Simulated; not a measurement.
# Quasiparticle gap of SbAs (honeycomb multilayer)

Aim: the quasiparticle gap of SbAs (honeycomb multilayer), starting from PBE.

Method: PBE, then G0W0 on it, plane waves, PAW.

### 1. The structure

The cell holds 4 atoms: 2 As and 2 Sb. Cell: a = 3.860 Å, b = 3.860 Å, c = 39.900 Å, α = 90.0°, β = 90.0°, γ = 120.0°. Regions: layer 1 (AsSb-hc), 2 atoms (1 As and 1 Sb); layer 2 (AsSb-hc), 2 atoms (1 As and 1 Sb). Vacuum lies along c.

Coordinates:

```cif
data_structure
_symmetry_space_group_name_H-M 'P 1'
_symmetry_Int_Tables_number 1
_cell_length_a 3.8600
_cell_length_b 3.8600
_cell_length_c 39.9000
_cell_angle_alpha 90.000
_cell_angle_beta 90.000
_cell_angle_gamma 120.000
_cell_volume 514.85
loop_
_atom_site_label
_atom_site_type_symbol
_atom_site_fract_x
_atom_site_fract_y
_atom_site_fract_z
_atom_site_occupancy
As1 As 0.33333 0.66667 0.45865 1
Sb2 Sb 0.66667 0.33333 0.42055 1
As3 As 0.66667 0.33333 0.57945 1
Sb4 Sb 0.33333 0.66667 0.54135 1
```

The start is a generated structure, not a measured one. At the settings of the band run the largest force is still 0.07 eV/Å. Spin-orbit coupling is left out unless a step names it. The Coulomb interaction is cut off across the vacuum.

### 2. Relaxation

Gaps follow bond lengths, so the structure is brought to rest first.

This step: DFT, PBE-D3(BJ), plane waves, PAW; PAW set soft_1.

The input, input.yaml:

```yaml
crystal:
  lattice:
    - [3.86, 0.0, 0.0]
    - [-1.93, 3.3428580586, 0.0]
    - [0.0, 0.0, 39.9]
  atoms:
    - { symbol: As, position: [0.3333333333, 0.6666666667, 0.4586466166] }
    - { symbol: Sb, position: [0.6666666667, 0.3333333333, 0.4205513785] }
    - { symbol: As, position: [0.6666666667, 0.3333333333, 0.5794486215] }
    - { symbol: Sb, position: [0.3333333333, 0.6666666667, 0.5413533834] }
  periodic: [true, true, false]
kpoints:
  mp_grid: { grid: [6, 6, 1] }
hamiltonian:
  xc: pbe
  dispersion: d3bj
  pseudopotentials: { kind: paw, paw: { folder: soft_1 } }
scf:
  occupations: { method: fermi_dirac, width: 0.02 }
relax:
  f_tol: 0.01
  max_steps: 100
  cell: {}
```

Command:

```bash
$ dft run input.yaml --threads 4 --pin off --max-ram 17510MiB --backend cpu --events-out ev --progress --plain --runs-dir out
```

Numbers of over 12 decimals in the logs are rounded to 6 here.

The log of the run:

```text
Engine: dft, aarch64-unknown-linux-gnu
Pseudopotentials: kind: paw
Pseudopotential: As, paw, valence charge 15, recommended cutoff 420 eV (normal), soft_1/As.paw
Pseudopotential: Sb, paw, valence charge 15, recommended cutoff 420 eV (normal), soft_1/Sb.paw
Functional definition: PBE
  parameter kappa = 0.804
  parameter beta = 0.066725
  exchange = pbe_x(kappa = kappa, mu = beta*pi^2/3)
  correlation = pbe_c(beta = beta)
Crystal: 4 atoms, lattice volume = 514.847 Å³
Basis set: ecut = 420 eV, 10129 PW (Γ), exchange–correlation on 54×54×540 points (8 copies of the dense FFT grid, shifted against one another)
Bands: 36, of which v1, the nominal top of the filled ones, is band 30 counted from 1 (29 counted from 0)
Symmetry: 6 space group operations
Space group: P3m1 (ITA 156), of the structure as read, at distance tolerance 8.0e-5 Å
k-points: 7 of 36 (time reversal used)
Non-local potential: As, projectors of the file, l = 0: 2, l = 1: 2, l = 2: 3, l = 3: 1
Non-local potential: Sb, projectors of the file, l = 0: 2, l = 1: 2, l = 2: 2, l = 3: 1
PAW form: soft (Blöchl's): semilocal exchange-correlation on the pseudo side does not see the compensation charge
PAW one-centre angular grid: As, 590 points (default); XC on 64 Gauss nodes
PAW one-centre angular grid: Sb, 590 points (default); XC on 64 Gauss nodes
Initial density: superposition of atomic densities (neutral atoms: chi_scale 0, normalization atom)
Initial wavefunctions: pseudopotential atomic-orbital guess
Functional: x = pbe(κ = 0.804, μ = 0.219515), c = pbe(β = 0.066725)
iter 1 solved again at ethr=2.65e-3 eV; its pass at ethr=3.10e-3 eV (dr2=1.59e0 eV) is discarded
SCF iter   1: F=—  HF=-22682.382569 eV  |F-HF|=—  |Δ(HF+E_count)|=         —  Δρ=1.17e-2  dr2=1.63e0  ethr=2.65e-3  ⟨swp⟩=1.1  Hψ=1794  notcnv=0
preconditioner: auto → Resta (q_TF=auto, 1.907 Å⁻¹)  ε∞=1.8  [insulator: Δε(μ)=0.613 eV  Ē_g=8.080 eV  σ=0.020 eV  W_gap=1.00  n_scr=54 (ndim 8)  ℏωp=7.3 eV  f_vac=0.735  D(μ)=0.00/eV (n_scr^D=0)  ε∞_Penn≈1.8  vacuum switching on, ρ_ref=4.7e-3 e/Å³]
SCF iter   2: F=—  HF=-22682.766735 eV  |F-HF|=—  |Δ(HF+E_count)|=   3.84e-1  Δρ=9.49e-3  dr2=1.35e1  ethr=2.65e-3  ⟨swp⟩=6.0  Hψ=560  notcnv=0  defer=5  recentre
preconditioner: auto → LDOS  [insulator: Δε(μ)=0.145 eV  Ē_g=7.947 eV  σ=0.020 eV  W_gap=0.95  n_scr=54 (ndim 8)  ℏωp=7.3 eV  f_vac=0.737  D(μ)=0.89/eV (n_scr^D=6)  ε∞_Penn≈1.8  β→1.0]
SCF iter   3: F=—  HF=-22682.257634 eV  |F-HF|=—  |Δ(HF+E_count)|=   5.09e-1  Δρ=8.30e-3  dr2=6.74e-1  ethr=2.65e-3  ⟨swp⟩=4.3  Hψ=450  notcnv=0  defer=9
SCF iter   4: F=—  HF=-22682.181463 eV  |F-HF|=—  |Δ(HF+E_count)|=   7.62e-2  Δρ=3.03e-3  dr2=7.78e-2  ethr=1.12e-3  ⟨swp⟩=3.1  Hψ=419  notcnv=0  defer=9
SCF iter   5: F=—  HF=-22682.168237 eV  |F-HF|=—  |Δ(HF+E_count)|=   1.32e-2  Δρ=6.10e-4  dr2=2.39e-2  ethr=1.30e-4  ⟨swp⟩=3.9  Hψ=400  notcnv=0  defer=9
SCF iter   6: F=—  HF=-22682.166861 eV  |F-HF|=—  |Δ(HF+E_count)|=   1.38e-3  Δρ=3.60e-4  dr2=1.08e-2  ethr=3.99e-5  ⟨swp⟩=3.6  Hψ=342  notcnv=0  defer=9
SCF iter   7: F=—  HF=-22682.165897 eV  |F-HF|=—  |Δ(HF+E_count)|=   9.64e-4  Δρ=1.38e-4  dr2=7.45e-4  ethr=1.79e-5  ⟨swp⟩=5.0  Hψ=378  notcnv=0  defer=9
SCF iter   8: F=—  HF=-22682.165830 eV  |F-HF|=—  |Δ(HF+E_count)|=   6.71e-5  Δρ=4.27e-5  dr2=8.30e-5  ethr=1.24e-6  ⟨swp⟩=2.9  Hψ=337  notcnv=0  defer=9
SCF iter   9: F=—  HF=-22682.165830 eV  |F-HF|=—  |Δ(HF+E_count)|=   1.44e-7  Δρ=1.25e-5  dr2=1.57e-6  ethr=1.38e-7  ⟨swp⟩=3.0  Hψ=350  notcnv=0  defer=9
SCF iter  10: F=-22682.165830 eV  HF=-22682.165830 eV  |F-HF|=6.15e-8  |Δ(HF+E_count)|=   1.04e-7  Δρ=3.50e-6  dr2=7.13e-8  ethr=1.67e-10  ⟨swp⟩=5.6  Hψ=1469  notcnv=0
SCF 1 converged in 10 iterations: F = -22682.165830 eV  dr2 = 7.13e-8
  greatest PAW one-centre occupation: 0.999 electrons in one spin orbital (limit 2), on the As atom at site 2 (counted from 0), in its partial waves of l = 2
relax step   1: F+E_penalty+E_count = -22682.16582996 eV  Δ(F+E_penalty+E_count) = +0.000e0 eV  max|allowed force component| = 4.882e-1 eV/Å  Δτ_max = 0.0000 Å  P = -0.446 N/m  Ω = 514.847 Å³  fix = [c, alpha, beta]  reactions: c +0.000 N/m  (10 SCF iters, dr2 threshold 1.00e-7 eV, accepted)
[...]
relax step   2: F+E_penalty+E_count = -22682.21511599 eV  Δ(F+E_penalty+E_count) = -4.929e-2 eV  max|allowed force component| = 6.793e-1 eV/Å  Δτ_max = 0.1945 Å  P = +0.330 N/m  Ω = 515.635 Å³  energy of the carried Pulay correction = -2.142e-5 eV  fix = [c, alpha, beta]  reactions: c +0.000 N/m  (8 SCF iters, dr2 threshold 4.00e-7 eV, accepted)
[...]
relax step   3: F+E_penalty+E_count = -22682.25647984 eV  Δ(F+E_penalty+E_count) = -4.136e-2 eV  max|allowed force component| = 7.726e-2 eV/Å  Δτ_max = 0.0809 Å  P = -0.499 N/m  Ω = 513.970 Å³  energy of the carried Pulay correction = +2.386e-5 eV  fix = [c, alpha, beta]  reactions: c -0.000 N/m  (8 SCF iters, dr2 threshold 4.00e-7 eV, accepted)
[...]
relax step   4: F+E_penalty+E_count = -22682.26197957 eV  Δ(F+E_penalty+E_count) = -5.500e-3 eV  max|allowed force component| = 2.136e-2 eV/Å  Δτ_max = 0.0735 Å  P = -0.531 N/m  Ω = 512.494 Å³  energy of the carried Pulay correction = +6.412e-5 eV  fix = [c, alpha, beta]  reactions: c -0.000 N/m  (7 SCF iters, dr2 threshold 3.73e-7 eV, accepted)
[...]
relax step   5: F+E_penalty+E_count = -22682.26326344 eV  Δ(F+E_penalty+E_count) = -1.284e-3 eV  max|allowed force component| = 1.467e-2 eV/Å  Δτ_max = 0.0171 Å  P = -0.373 N/m  Ω = 510.748 Å³  energy of the carried Pulay correction = +1.119e-4 eV  fix = [c, alpha, beta]  reactions: c -0.000 N/m  (6 SCF iters, dr2 threshold 2.65e-7 eV, accepted)
[...]
relax step   6: F+E_penalty+E_count = -22682.26436170 eV  Δ(F+E_penalty+E_count) = -1.098e-3 eV  max|allowed force component| = 7.243e-3 eV/Å  Δτ_max = 0.0024 Å  P = -0.033 N/m  Ω = 507.389 Å³  energy of the carried Pulay correction = +2.042e-4 eV  fix = [c, alpha, beta]  reactions: c -0.000 N/m  (6 SCF iters, dr2 threshold 1.30e-7 eV, accepted)
[...]
relax step   7: F+E_penalty+E_count = -22682.26415688 eV  Δ(F+E_penalty+E_count) = +2.048e-4 eV  max|allowed force component| = 7.138e-3 eV/Å  Δτ_max = 0.0000 Å  P = -0.034 N/m  Ω = 507.389 Å³  fix = [c, alpha, beta]  reactions: c -0.000 N/m  stress off target by 3.37e-2 N/m on what of the cell is left free  SCF on the basis re-selected at this cell (its energy is not comparable with the rows above)  (8 SCF iters)
basis re-selected at this cell: Δ(F+E_penalty+E_count) = +2.048e-4 eV, ΔP = -0.001 N/m vs the last step (what re-selecting the basis moved, of the pressure what is left beyond the Pulay correction that the steps carried, after the strain that the cell walked since its last selection, with what the two solves' SCF thresholds leave and, on support functions, any second-order correction that the steps lacked; it is no m [...]
SCF converged after 8 iterations
Free energy (F): -22682.264157 eV
Harris-Foulkes:  -22682.264157 eV  (|F-HF|=2.18e-11)
Internal energy: -22682.264157 eV  (E = F + TS)
E sigma→0 (E₀):  -22682.264157 eV
Fermi energy:    -4.457514 eV
--- Per-component energies (eV) ---
  E_band       = -1671.233553
  E_kinetic    = 517.394325
  E_local      = -180390.931027  (includes V_loc(G=0)·N_el)
  E_nonlocal   = -6.743835
  E_hartree    = 89736.609001
  E_xc         = -336.592693
  E_vxc        = -326.148147  (∫ρ·V_xc dr)
  E_paw        = -13113.701100  (= ΣΔE_a)
  E_vpaw       = -938.022952  (= ΣTr[D̂ρ^β])
  E_aug_tail   = 0.000265  (compensation charges beyond the density's cutoff)
  E_ewald      = 80912.779471
  E_disp       = -1.078564  (pairwise vdW)
  E_smearing   = -0.000000  (= −TS)
  E_closure    = 0.000000  (closes the sum)
  Σ components = -22682.264157   (vs F -22682.264157, Δ=0.00e0)
--- Forces (eV/Å), atoms counted from 1 ---
  atom   1  As    -0.00000000    -0.00000000    -0.00713799
  atom   2  Sb     0.00000000     0.00000000     0.00680665
  atom   3  As     0.00000000     0.00000000    -0.00567274
  atom   4  Sb     0.00000000    -0.00000000     0.00600406
  max |Σ_I F_I| component: 1.64e-8 eV/Å
--- 2D stress c σ (N/m, compression-positive) ---
       -0.033665      -0.000000      -0.000000
       -0.000000      -0.033665       0.000000
       -0.000000       0.000000      -0.000000
  P = ½ c Tr σ = -0.0337 N/m
--- Relaxed structure (6 steps of the walk, 6 accepted, 1 SCFs on fresh bases) ---
  F+E_penalty+E_count = -22682.26415688 eV   max|allowed force component| = 7.138e-3 eV/Å   (the final SCF, on the basis selected at the relaxed cell)
  cell:  # Å, volume = 507.3888 Å³
    - [3.831940, -2.076870071286948e-18, 0]
    - [-1.915970, 3.318557, 0]
    - [0, 0, 39.9]
  atoms:
    - { symbol: As, position: [0.333333, 0.666667, 0.451289] }
    - { symbol: Sb, position: [0.666667, 0.333333, 0.413283] }
    - { symbol: As, position: [0.666667, 0.333333, 0.586714] }
    - { symbol: Sb, position: [0.333333, 0.666667, 0.548713] }
```

Elapsed: 32 s, on 4 threads of Arm Neoverse N1, shared host; peak memory 0.79 GiB.

Relaxation path:

```csv
step,energy less that of the first step (eV),largest force component (eV/Å),volume (Å³)
1,0.0000,0.4882,514.85
2,-0.0493,0.6793,515.64
3,-0.0906,0.0773,513.97
4,-0.0961,0.0214,512.49
5,-0.0974,0.0147,510.75
6,-0.0985,0.0072,507.39
7*,-0.0983,0.0071,507.39
```

Relaxation steps marked * repeat the geometry before them on a plane-wave basis chosen anew for their cell, so energy and pressure can jump there.

Forces are held to the 6 operations that the run works with; a distortion that breaks them can't arise in this run.

```csv
cell as run,before,after,change
a (Å),3.860,3.832,-0.7 %
b (Å),3.860,3.832,-0.7 %
```

The atoms that moved most (Å, along periodic axes as changes of fractional coordinates times the final cell, across vacuum about the mean position):

```csv
atom,dx,dy,dz,length
Sb4,0.000,0.000,0.294,0.294
As1,0.000,0.000,-0.294,0.294
Sb2,0.000,0.000,-0.290,0.290
As3,0.000,0.000,0.290,0.290
```

Final coordinates:

```xyz
4
Lattice="3.8319 0.0000 0.0000 -1.9160 3.3186 0.0000 0.0000 0.0000 39.9000" Properties=species:S:1:pos:R:3
As    0.0000    2.2124   18.0064
Sb    1.9160    1.1062   16.4900
As    1.9160    1.1062   23.4099
Sb    0.0000    2.2124   21.8937
```

### 3. The PBE band structure

Levels along a band path, at the cheap level, show where the edges lie and whether the meshes to come will hold them.

This step: DFT, PBE, plane waves, PAW; PAW set soft_1.

The cell differs from the one that the last finished run ended in (c 39.900 → 37.000 Å).

The input, input.yaml:

```yaml
crystal:
  lattice:
    - [3.8319398262, 0.0, 0.0]
    - [-1.9159699131, 3.3185572352, 0.0]
    - [0.0, 0.0, 37.0]
  atoms:
    - { symbol: As, position: [0.3333333333, 0.6666666667, 0.4474723202] }
    - { symbol: Sb, position: [0.6666666667, 0.3333333333, 0.4064877876] }
    - { symbol: As, position: [0.6666666667, 0.3333333333, 0.5935122124] }
    - { symbol: Sb, position: [0.3333333333, 0.6666666667, 0.5525328029] }
  periodic: [true, true, false]
kpoints:
  mp_grid: { grid: [6, 6, 1] }
  band_path:
    path:
      - [0, 0, 0]
      - [0.5, 0, 0]
      - [0.3333333333333, 0.3333333333333, 0]
      - [0, 0, 0]
    npoints: 10
hamiltonian:
  xc: pbe
  pseudopotentials: { kind: paw, paw: { folder: soft_1 } }
scf:
  occupations: { method: fermi_dirac, width: 0.02 }
  n_extra_bands: 5
output:
  eigenvalues: true
  forces: true
  stress: true
  write_density: true
  write_potential: true
  elf: true
  volumetric_format: npy
```

The log of the run:

```text
[...]
Crystal: 4 atoms, lattice volume = 470.511 Å³
Basis set: ecut = 420 eV, 9147 PW (Γ), exchange–correlation on 54×54×500 points (8 copies of the dense FFT grid, shifted against one another)
Bands: 35, of which v1, the nominal top of the filled ones, is band 30 counted from 1 (29 counted from 0)
Symmetry: 6 space group operations
[...]
k-points: 7 of 36 (time reversal used)
[...]
SCF iter  12: F=-22681.185596 eV  HF=-22681.185596 eV  |F-HF|=2.98e-8  |Δ(HF+E_count)|=   1.38e-8  Δρ=9.53e-7  dr2=3.85e-8  ethr=1.67e-10  ⟨swp⟩=10.4  Hψ=1944  notcnv=0
SCF 1 converged in 12 iterations: F = -22681.185596 eV  dr2 = 3.85e-8
[...]
NSCF: frozen V_eff on 31 k-points
WARN: The output density's exchange-correlation potential varies sharply where the density is thin. Do not read a vacuum level from v_tot or v_xc, or from such a field of the output density. On a cell that repeats whose density bears no net charge and no dipole along the vacuum's axis use v_es (v_loc + v_h of the components); under efield.dipole_correction with no amplitude use v_es + v_field, which holds any externa [...]
SCF converged after 12 iterations
Free energy (F): -22681.185596 eV
[...]
Internal energy: -22681.185596 eV  (E = F + TS)
E sigma→0 (E₀):  -22681.185596 eV
Fermi energy:    -4.457543 eV
[...]
--- Forces (eV/Å), atoms counted from 1 ---
  atom   1  As     0.00000000     0.00000000    -0.05420132
  atom   2  Sb     0.00000000     0.00000000    -0.06444067
  atom   3  As     0.00000000     0.00000000     0.04887506
  atom   4  Sb     0.00000000     0.00000000     0.06979655
  max |Σ_I F_I| component: 2.96e-5 eV/Å
--- 2D stress c σ (N/m, compression-positive) ---
        1.392751      -0.000000       0.000000
       -0.000000       1.392751       0.000000
        0.000000       0.000000       0.000000
  P = ½ c Tr σ = 1.3928 N/m
--- Band table (eV; the first three rows and the last of 7) ---
  k-point 0: bands = [... 26 lower, -5.1840, -5.1628, -4.9727, -4.9727, -3.4259, -2.9186, -1.8656, -1.8656, ... 1 higher]
  k-point 1: bands = [... 26 lower, -6.1036, -5.7684, -5.5582, -5.0550, -3.1268, -2.7901, -1.5740 (-1.5740°), -1.3855, ... 1 higher]
  k-point 2: bands = [... 26 lower, -6.5629, -6.3537, -6.2529, -5.6006, -3.9214, -3.3262, -1.9004, -1.2489, ... 1 higher]
  k-point 6: bands = [... 26 lower, -7.5005, -7.1108, -6.9029, -6.5620, -3.7079, -3.1988, -1.6622, -1.5319, ... 1 higher]
  ° read free of the cell's end (the report's vacuum.weakly_bound_levels)
```

It took 17 s on 4 threads; peak memory 0.88 GiB; 65 s of CPU time.

This step gave:

* filled bands: 30
* gap: 1.051 eV
* valence top at: Γ
* conduction bottom at: k = (0.000, 0.333, 0.000)
* least direct gap: 1.477 eV
* cell height: 37 Å
* thickness between outer atoms: 6.920 Å
* ionisation potential (top face): 5.245 eV
* electron affinity (top face): 4.193 eV

The gap is indirect, with the least direct gap 0.43 eV higher.

Electronic bands along the path, in eV, zero at the top of the highest nominally filled band:

```csv
point,band 27,band 28,band 29,band 30,band 31,band 32,band 33,band 34
Γ,-0.21,-0.19,0.00,0.00,1.55,2.05,3.11,3.11
halfway,-1.23,-1.08,-1.02,-0.21,1.27,1.73,3.53,3.79
M,-1.94,-1.90,-1.69,-1.40,1.45,1.77,2.35,3.22
halfway,-2.63,-2.26,-1.89,-1.38,1.79,2.32,3.01,3.22
K,-2.53,-2.14,-1.93,-1.59,1.26,1.77,3.31,3.44
halfway,-2.23,-2.02,-1.03,-0.20,2.09,2.56,3.00,3.22
Γ,-0.21,-0.19,0.00,0.00,1.55,2.05,3.11,3.11
```

Electrostatic potential energy in the ca plane at fractional y = 0.333, with atoms of Sb and As within 0.2 Å of it. With pseudopotentials it is smooth inside the atoms' cores, unlike the true potential.

Values in eV, 6 rows by 16 columns, each cell a mean:
```
  0   0   0   0   0  -1  -8 -27 -11  -2  -1  -1  -3  -8 -16  -5
  0   0   0   0   0  -1 -18 -39 -23  -2   0  -1  -2 -13  -4 -11
  0   0   0   0   0  -1 -16 -39 -20  -2  -1  -1  -2 -13  -9 -10
  0   0   0   0   0  -1  -5 -18  -8  -3  -1  -1  -5  -7 -12  -3
  0   0   0   0   0  -1  -2  -3  -6  -6  -1  -2  -9  -8  -2  -1
  0   0   0   0   0  -1  -2  -5  -6  -5  -1  -2  -8  -7  -3  -1
```
Columns run along c (16.0 Å, from fractional 0.21 to 0.64 of the cell; values clipped at the 3rd and 97th percentile), rows up along a (3.8 Å). Atoms in or near the plane, at fractional coordinates: Sb at (0.41, 0.67), As at (0.59, 0.67).

Valence density in the ca plane at fractional y = 0.333, with atoms of Sb and As within 0.2 Å of it. It is the smooth field of the valence electrons, not physical close to the nuclei.

Values in e/Å³, 6 rows by 16 columns, each cell a mean:
```
 0  0  0  0  0  0  0  1  0  0  0  0  0  0  1  0
 0  0  0  0  0  0  1  9  1  0  0  0  0  1 15  1
 0  0  0  0  0  0  1  6  1  0  0  0  0  1  9  0
 0  0  0  0  0  0  0  0  0  0  0  0  0  0  0  0
 0  0  0  0  0  0  0  0  0  0  0  0  0  0  0  0
 0  0  0  0  0  0  0  0  0  0  0  0  0  0  0  0
```
Columns run along c (16.0 Å, from fractional 0.21 to 0.64 of the cell), rows up along a (3.8 Å). Atoms in or near the plane, at fractional coordinates: Sb at (0.41, 0.67), As at (0.59, 0.67).

[end of part 1 of 2]

[Paths, hosts, dates, memory and timing lines, banners, echoed tables and standing remarks are left out of the program output.]

[Logs are printed without paths, hosts, clocks, repeated set-up lines and the standing remarks that a program may print on its own settings, such as how far it seeks lower states.]

[Runs of the session that timed out or met a known fault of the program may be left out.]

[Cells called generated may have been cut or substituted from an entry of the Crystallography Open Database or the Materials Project.]

[Hosts, paths, dates, database ids (printed as entryN), source tags and the programs' standing remarks are cut or masked in the printed files.]
